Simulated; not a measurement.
# Calculated records

### Lattice dynamics of BeAsPt (built on the sites of a database entry of BaAsPd)

The structure is hexagonal, space group P-6m2 (No. 187). The conventional cell has a = 4.258 Å, b = 4.258 Å, c = 2.728 Å, α = 90.00°, β = 90.00°, γ = 120.00°. Nearest to Be lie 2 Be at 2.73 Å and 6 As at 2.81 Å and 6 Pt at 2.81 Å. Nearest to As lie 3 Pt at 2.46 Å and 2 As at 2.73 Å and 6 Be at 2.81 Å. Pt has 3 As at 2.46 Å and 2 Pt at 2.73 Å and 6 Be at 2.81 Å nearest. Farther neighbours are not listed.

| Item | Value |
| --- | --- |
| method | DFT PBEsol, scalar-relativistic, plane waves, norm-conserving pseudopotentials |
| program | unnamed code |
| settings of one run | cutoff 1197.3 eV, 12×12×16 k-mesh, 2×2×2 q-mesh, Methfessel-Paxton occupations, smearing width 0.2 eV |
| cost | 5 runs, 5.5 min in all on 8 threads of AMD EPYC 9R45, shared host (the runs of this entry) |
| notes | The structure was built from a prototype and need not be the compound’s stable phase. The program’s warnings: vibrations at or below zero. With no gap, or one that is small against the smearing, the frequencies hang on the k mesh and the smearing, most of all near Kohn anomalies. The phonon runs are without spin polarisation, although the cell has an odd electron count. Spin-orbit coupling is left out, which can matter for the heavy elements here. The starting cell was built on a prototype and not taken from a measurement, so the phase need not exist. The q mesh stands for a supercell only 5.5 Å across, so branches between the solved wavevectors are rough. These are harmonic frequencies at zero temperature: anharmonic shifts, linewidths and thermal expansion are left out. |
| space group after relaxation (within 0.01 Å) | P-6m2 |
| volume per atom | 14.3 Å³ |
| electronic character | no gap on this mesh |
| highest optical mode at the zone centre (no LO-TO term) | 205 cm⁻¹ |
| lowest optical zone-centre mode | -149 cm⁻¹ |
| lowest mode on the q mesh (acoustic modes at Γ apart) | -226 cm⁻¹ |
| highest frequency on the path or at a solved wavevector | 243 cm⁻¹ |
| imaginary modes on the 2×2×2 q mesh | yes |

Modes are clearly imaginary (beyond 10i cm⁻¹) at 4 of the 4 irreducible wavevectors, most at q = (0, -0.5, -0.5) (226.1i cm⁻¹), so this structure is not a minimum of the energy. The optical modes at Γ span -149 to 205 cm⁻¹ (negative means imaginary).

[Hosts, paths, dates, database ids (printed as entryN), source tags and the programs' standing remarks are cut or masked in the printed files.]
